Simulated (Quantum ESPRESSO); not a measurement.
# Band extrema and thermoelectric coefficients of NaAgBr2 (invented, started as alpha-NaFeO2)

Wanted: the gap, valleys, effective masses and constant-relaxation-time transport of NaAgBr2 (invented, started as alpha-NaFeO2).

Main program and level: Quantum ESPRESSO 7.5; DFT PBEsol, scalar-relativistic, plane waves, GBRV ultrasoft pseudopotentials.

**1. The structure**

Symmetry: R-3m, No. 166, trigonal system. Conventional cell: a = 4.306 Å, b = 4.306 Å, c = 21.096 Å, α = 90.00°, β = 90.00°, γ = 120.00°. Nearest to Na lie 6 Br at 3.04 Å. Ag has 6 Br at 3.04 Å nearest. Br has 3 Na at 3.04 Å and 3 Ag at 3.04 Å nearest. Farther neighbours and most contacts between anions are not listed.

**2. A first look on a coarse mesh**

A cheap first run: it tells metal from semiconductor and sets the mesh and the occupations of what follows.

Input file probe.in:

```
&CONTROL
  calculation = 'scf'
  prefix      = 'x'
  outdir      = './tmp'
  pseudo_dir  = './pseudo'
  tprnfor     = .true.
  tstress     = .true.
  verbosity   = 'high'
/
&SYSTEM
  ibrav       = 0
  nat         = 4
  ntyp        = 3
  ecutwfc     = 45.0
  ecutrho     = 270.0
  occupations = 'smearing'
  smearing    = 'gaussian'
  degauss     = 0.01
/
&ELECTRONS
  conv_thr         = 1.0d-07
  mixing_beta      = 0.7
  electron_maxstep = 100
/
ATOMIC_SPECIES
 Na     22.9898  Na.upf
 Ag    107.8682  Ag.upf
 Br     79.9040  Br.upf
CELL_PARAMETERS angstrom
     2.153140027    1.243115974    7.032126000
    -2.153140027    1.243115974    7.032126000
     0.000000000   -2.486231948    7.032126000
ATOMIC_POSITIONS crystal
 Na     0.000000000   0.000000000   0.000000000
 Ag     0.500000000   0.500000000   0.500000000
 Br     0.250000000   0.250000000   0.250000000
 Br     0.750000000   0.750000000   0.750000000
K_POINTS automatic
 6 6 6 0 0 0
```

On the command line:

```
$ OMP_NUM_THREADS=1 mpirun -n 4 pw.x -nk 4 -in probe.in > probe.out
```

Log:

```text
Program PWSCF v.7.5

     This program is part of the open-source Quantum ESPRESSO suite
     for quantum simulation of materials; please cite
         "P. Giannozzi et al., J. Phys.:Condens. Matter 21 395502 (2009);
         "P. Giannozzi et al., J. Phys.:Condens. Matter 29 465901 (2017);
         "P. Giannozzi et al., J. Chem. Phys. 152 154105 (2020);
     in publications or presentations arising from this work. More details at

     Message from routine setup:
     using ibrav=0 with symmetry is DISCOURAGED, use correct ibrav instead

     G-vector sticks info
     --------------------
     sticks:   dense  smooth     PW     G-vecs:    dense   smooth      PW
     Sum        2363    1581    483                57171    31137    5323

     Using Slab Decomposition

     bravais-lattice index     =            0
     lattice parameter (alat)  =      14.0949  a.u.
     unit-cell volume          =     762.1113 (a.u.)^3
     number of atoms/cell      =            4
     number of atomic types    =            3
     number of electrons       =        42.00
     number of Kohn-Sham states=           25
     kinetic-energy cutoff     =      45.0000  Ry
     charge density cutoff     =     270.0000  Ry
     scf convergence threshold =      1.0E-07
     mixing beta               =       0.7000
     number of iterations used =            8  plain     mixing
     Exchange-correlation= SLA  PW   PSX  PSC
                           (   1   4  10   8   0   0   0)

     celldm(1)=  14.094893  celldm(2)=   0.000000  celldm(3)=   0.000000
     celldm(4)=   0.000000  celldm(5)=   0.000000  celldm(6)=   0.000000

     crystal axes: (cart. coord. in units of alat)
               a(1) = (   0.288675   0.166667   0.942809 )
               a(2) = (  -0.288675   0.166667   0.942809 )
               a(3) = (   0.000000  -0.333333   0.942809 )

     reciprocal axes: (cart. coord. in units 2 pi/alat)
               b(1) = (  1.732051  1.000000  0.353553 )
               b(2) = ( -1.732051  1.000000  0.353553 )
               b(3) = (  0.000000 -2.000000  0.353553 )

     PseudoPot. # 1 for Na read from file:
     ./pseudo/Na.upf
     Pseudo is Ultrasoft, Zval =  9.0
     Using radial grid of  819 points,  5 beta functions with:
                l(1) =   0
                l(2) =   0
                l(3) =   1
                l(4) =   1
                l(5) =   2
     Q(r) pseudized with  8 coefficients,  rinner =    1.250   1.250   1.250
                                                       1.250   1.250

     PseudoPot. # 2 for Ag read from file:
     ./pseudo/Ag.upf
     Pseudo is Ultrasoft + core correction, Zval = 19.0
     Using radial grid of  887 points,  6 beta functions with:
                l(1) =   0
                l(2) =   0
                l(3) =   1
                l(4) =   1
                l(5) =   2
                l(6) =   2
     Q(r) pseudized with  6 coefficients,  rinner =    1.300   1.300   1.300
                                                       1.300   1.300

     PseudoPot. # 3 for Br read from file:
     ./pseudo/Br.upf
     Pseudo is Ultrasoft + core correction, Zval =  7.0
     Using radial grid of  879 points,  6 beta functions with:
                l(1) =   0
                l(2) =   0
                l(3) =   1
                l(4) =   1
                l(5) =   2
                l(6) =   2
     Q(r) pseudized with  8 coefficients,  rinner =    1.200   1.200   1.200
                                                       1.200   1.200

     atomic species   valence    mass     pseudopotential
     Na                9.00    22.98980     Na( 1.00)
     Ag               19.00   107.86820     Ag( 1.00)
     Br                7.00    79.90400     Br( 1.00)

     12 Sym. Ops., with inversion, found

                                    s                        frac. trans.

      isym =  1     identity

 cryst.   s( 1) = (     1          0          0      )
                  (     0          1          0      )
                  (     0          0          1      )

 cart.    s( 1) = (  1.0000000 -0.0000000 -0.0000000 )
                  (  0.0000000  1.0000000  0.0000000 )
                  (  0.0000000 -0.0000000  1.0000000 )

      isym =  2     180 deg rotation - cart. axis [1,0,0]

 cryst.   s( 2) = (     0         -1          0      )
                  (    -1          0          0      )
                  (     0          0         -1      )

 cart.    s( 2) = (  1.0000000  0.0000000  0.0000000 )
                  (  0.0000000 -1.0000000 -0.0000000 )
                  (  0.0000000  0.0000000 -1.0000000 )

      isym =  3     120 deg rotation - cryst. axis [0,0,1]

 cryst.   s( 3) = (     0          1          0      )
                  (     0          0          1      )
                  (     1          0          0      )

 cart.    s( 3) = ( -0.5000000 -0.8660254 -0.0000000 )
                  (  0.8660254 -0.5000000  0.0000000 )
                  (  0.0000000  0.0000000  1.0000000 )

      isym =  4     120 deg rotation - cryst. axis [0,0,-1]

 cryst.   s( 4) = (     0          0          1      )
                  (     1          0          0      )
                  (     0          1          0      )

 cart.    s( 4) = ( -0.5000000  0.8660254 -0.0000000 )
                  ( -0.8660254 -0.5000000  0.0000000 )
                  ( -0.0000000  0.0000000  1.0000000 )

      isym =  5     180 deg rotation - cryst. axis [0,1,0]

 cryst.   s( 5) = (    -1          0          0      )
[...]
cart.    s( 5) = ( -0.5000000 -0.8660254  0.0000000 )
[...]
isym =  6     180 deg rotation - cryst. axis [1,1,0]

 cryst.   s( 6) = (     0          0         -1      )
[...]
cart.    s( 6) = ( -0.5000000  0.8660254  0.0000000 )
[...]
isym =  7     inversion

 cryst.   s( 7) = (    -1          0          0      )
[...]
cart.    s( 7) = ( -1.0000000  0.0000000  0.0000000 )
[...]
isym =  8     inv. 180 deg rotation - cart. axis [1,0,0]

 cryst.   s( 8) = (     0          1          0      )
[...]
cart.    s( 8) = ( -1.0000000 -0.0000000 -0.0000000 )
[...]
isym =  9     inv. 120 deg rotation - cryst. axis [0,0,1]

 cryst.   s( 9) = (     0         -1          0      )
[...]
cart.    s( 9) = (  0.5000000  0.8660254  0.0000000 )
[...]
isym = 10     inv. 120 deg rotation - cryst. axis [0,0,-1]

 cryst.   s(10) = (     0          0         -1      )
[...]
k = 0.0000 1.0000-0.0000 (  3883 PWs)   bands (ev):

[...]
k = 0.0000 0.6667 0.0589 (  3875 PWs)   bands (ev):

[...]
k =-0.2887-0.1667 0.2946 (  3893 PWs)   bands (ev):

[...]
k =-0.2887 1.5000 0.0000 (  3881 PWs)   bands (ev):

[...]
k =-0.2887 1.1667 0.0589 (  3892 PWs)   bands (ev):

[...]
k =-0.2887 0.8333 0.1179 (  3883 PWs)   bands (ev):

[...]
k = 1.1547 0.6667-0.2946 (  3889 PWs)   bands (ev):

[...]
k = 1.1547 0.3333-0.2357 (  3883 PWs)   bands (ev):

[...]
k = 1.1547-0.0000-0.1768 (  3874 PWs)   bands (ev):

[...]
occupation numbers
[...]
k = 0.8660 0.5000-0.1768 (  3893 PWs)   bands (ev):

[...]
occupation numbers
[...]
k = 0.0000 0.0000 0.3536 (  3880 PWs)   bands (ev):

[...]
occupation numbers
[...]
k = 0.0000 1.6667 0.0589 (  3900 PWs)   bands (ev):

[...]
occupation numbers
[...]
k = 0.0000 1.3333 0.1179 (  3891 PWs)   bands (ev):

[...]
10.4797

     occupation numbers
[...]
0.0000

          k = 1.4434 0.8333-0.2357 (  3886 PWs)   bands (ev):

[...]
10.9847

     occupation numbers
[...]
0.0000

          k = 1.4434 0.5000-0.1768 (  3888 PWs)   bands (ev):

[...]
10.5249

     occupation numbers
[...]
1.0000   1.0000   1.0000   1.0000   1.0000   1.0000   1.0000   1.0000
     1.0000   1.0000   1.0000   1.0000   1.0000   0.0000   0.0000   0.0000
     0.0000

          k = 0.0000 0.0000-0.5303 (  3898 PWs)   bands (ev):

   -85.8625 -49.4055 -49.4003 -49.4003 -46.9329 -19.0149 -19.0138 -19.0138
   -10.1860 -10.1690   0.5856   0.8824   0.8824   1.3254   1.6096   1.6096
     1.8714   2.2960   2.2960   3.2252   3.2252   6.4639   7.4683  11.0147
    11.4765

     occupation numbers
     1.0000   1.0000   1.0000   1.0000   1.0000   1.0000   1.0000   1.0000
     1.0000   1.0000   1.0000   1.0000   1.0000   1.0000   1.0000   1.0000
     1.0000   1.0000   1.0000   1.0000   1.0000   0.0000   0.0000   0.0000
     0.0000

     the Fermi energy is     4.2381 ev

!    total energy              =    -471.98627853 Ry
     estimated scf accuracy    <       0.00000002 Ry
     smearing contrib. (-TS)   =      -0.00000000 Ry
     internal energy E=F+TS    =    -471.98627853 Ry

     The total energy is F=E-TS. E is the sum of the following terms:
     one-electron contribution =    -320.08931351 Ry
     hartree contribution      =     170.15063472 Ry
     xc contribution           =     -82.12472832 Ry
     ewald contribution        =    -239.92287142 Ry

     convergence has been achieved in   8 iterations

     Forces acting on atoms (cartesian axes, Ry/au):

     atom    1 type  1   force =     0.00000000   -0.00000000    0.00000000
     atom    2 type  2   force =    -0.00000000   -0.00000000   -0.00000000
     atom    3 type  3   force =     0.00000000   -0.00000000   -0.01712768
     atom    4 type  3   force =    -0.00000000   -0.00000000    0.01712768
     The non-local contrib.  to forces
     atom    1 type  1   force =     0.00000000   -0.00000000   -0.00000000
     atom    2 type  2   force =     0.00000000   -0.00000000   -0.00000000
     atom    3 type  3   force =    -0.00000000   -0.00000000    0.02443266
     atom    4 type  3   force =    -0.00000000   -0.00000000   -0.02443266
     The ionic contribution  to forces
     atom    1 type  1   force =    -0.00000000    0.00000000   -0.00000000
     atom    2 type  2   force =     0.00000000    0.00000000    0.00000000
     atom    3 type  3   force =     0.00000000   -0.00000000    5.67493253
     atom    4 type  3   force =    -0.00000000    0.00000000   -5.67493253
     The local contribution  to forces
     atom    1 type  1   force =     0.00000000   -0.00000000    0.00000000
     atom    2 type  2   force =    -0.00000000   -0.00000000    0.00000000
     atom    3 type  3   force =    -0.00000000   -0.00000000   -5.72111362
     atom    4 type  3   force =     0.00000000    0.00000000    5.72111362
     The core correction contribution to forces
[...]
The Hubbard contrib.    to forces
     atom    1 type  1   force =     0.00000000    0.00000000    0.00000000
     atom    2 type  2   force =     0.00000000    0.00000000    0.00000000
     atom    3 type  3   force =     0.00000000    0.00000000    0.00000000
     atom    4 type  3   force =     0.00000000    0.00000000    0.00000000
     The SCF correction term to forces
     atom    1 type  1   force =     0.00000000   -0.00000000   -0.00000000
     atom    2 type  2   force =     0.00000000    0.00000000   -0.00000000
     atom    3 type  3   force =    -0.00000000   -0.00000000   -0.00008753
     atom    4 type  3   force =     0.00000000    0.00000000    0.00008753

     Total force =     0.024222     Total SCF correction =     0.000124

     Computing stress (Cartesian axis) and pressure

          total   stress  (Ry/bohr**3)                   (kbar)     P=      -38.07
  -0.00025030  -0.00000000  -0.00000000          -36.82       -0.00       -0.00
   0.00000000  -0.00025030   0.00000000            0.00      -36.82        0.00
   0.00000000   0.00000000  -0.00027588            0.00        0.00      -40.58

     kinetic stress (kbar)  13055.82     -0.00      0.00
                               -0.00  13055.82     -0.00
                               -0.00      0.00  13050.95

     local   stress (kbar)    414.62     -0.00      0.00
                               -0.00    414.62      0.00
                                0.00      0.00   8763.05

     nonloc. stress (kbar)  -8202.49      0.00     -0.00
                               -0.00  -8202.49      0.00
                                0.00      0.00  -8202.56

     hartree stress (kbar)  12272.73     -0.00      0.00
                               -0.00  12272.73     -0.00
                                0.00     -0.00   8297.55

     exc-cor stress (kbar)   2198.90      0.00     -0.00
                                0.00   2198.90     -0.00
                               -0.00     -0.00   2198.99

     corecor stress (kbar)  -5796.89     -0.00      0.00
                               -0.00  -5796.89      0.00
                                0.00      0.00  -5796.92

     ewald   stress (kbar) -13979.50     -0.00      0.00
                               -0.00 -13979.50     -0.00
                                0.00     -0.00 -18351.65

     hubbard stress (kbar)      0.00      0.00      0.00
                                0.00      0.00      0.00
                                0.00      0.00      0.00

     DFT-D   stress (kbar)      0.00      0.00      0.00
[...]
XDM     stress (kbar)      0.00      0.00      0.00
[...]
dft-nl  stress (kbar)      0.00      0.00      0.00
                                0.00      0.00      0.00
                                0.00      0.00      0.00

     TS-vdW  stress (kbar)      0.00      0.00      0.00
                                0.00      0.00      0.00
                                0.00      0.00      0.00

     MDB     stress (kbar)      0.00      0.00      0.00
                                0.00      0.00      0.00
                                0.00      0.00      0.00

     3D-RISM stress (kbar)      0.00      0.00      0.00
                                0.00      0.00      0.00
                                0.00      0.00      0.00

     Writing all to output data dir ./tmp/x.save/ :
     XML data file, charge density, pseudopotentials, collected wavefunctions

   JOB DONE.
```

Run time: 29 s. Hardware: 4 MPI ranks of Arm Neoverse V2, shared host; peak memory 0.17 GiB; 1.9 min of CPU time.

Numbers from this step:

```
free energy                  : -6421.7005 eV
energy per atom              : -1605.4251 eV
volume per atom              : 28.23 Å³
pressure                     : -3.807 GPa
gap on the ground-state mesh : 1.946 eV
```

Force by atom:

```csv
atom,x (eV/Å),y (eV/Å),z (eV/Å),size
Na1,0.000,0.000,0.000,0.000
Ag2,0.000,0.000,0.000,0.000
Br3,0.000,0.000,-0.440,0.440
Br4,0.000,0.000,0.440,0.440
```

The cell starts stretched (-3.8 GPa), and the mesh shows a gap of 1.95 eV.

(Continued in part 2 of 6.)

[Launcher and loader lines and one remark on files are left out of these logs.]

[Logs are printed without paths, hosts, clocks, repeated set-up lines and the standing remarks that a program may print on its own settings, such as how far it seeks lower states.]

[Hosts, paths, dates, database ids (printed as entryN), source tags and the programs' standing remarks are cut or masked in the printed files.]
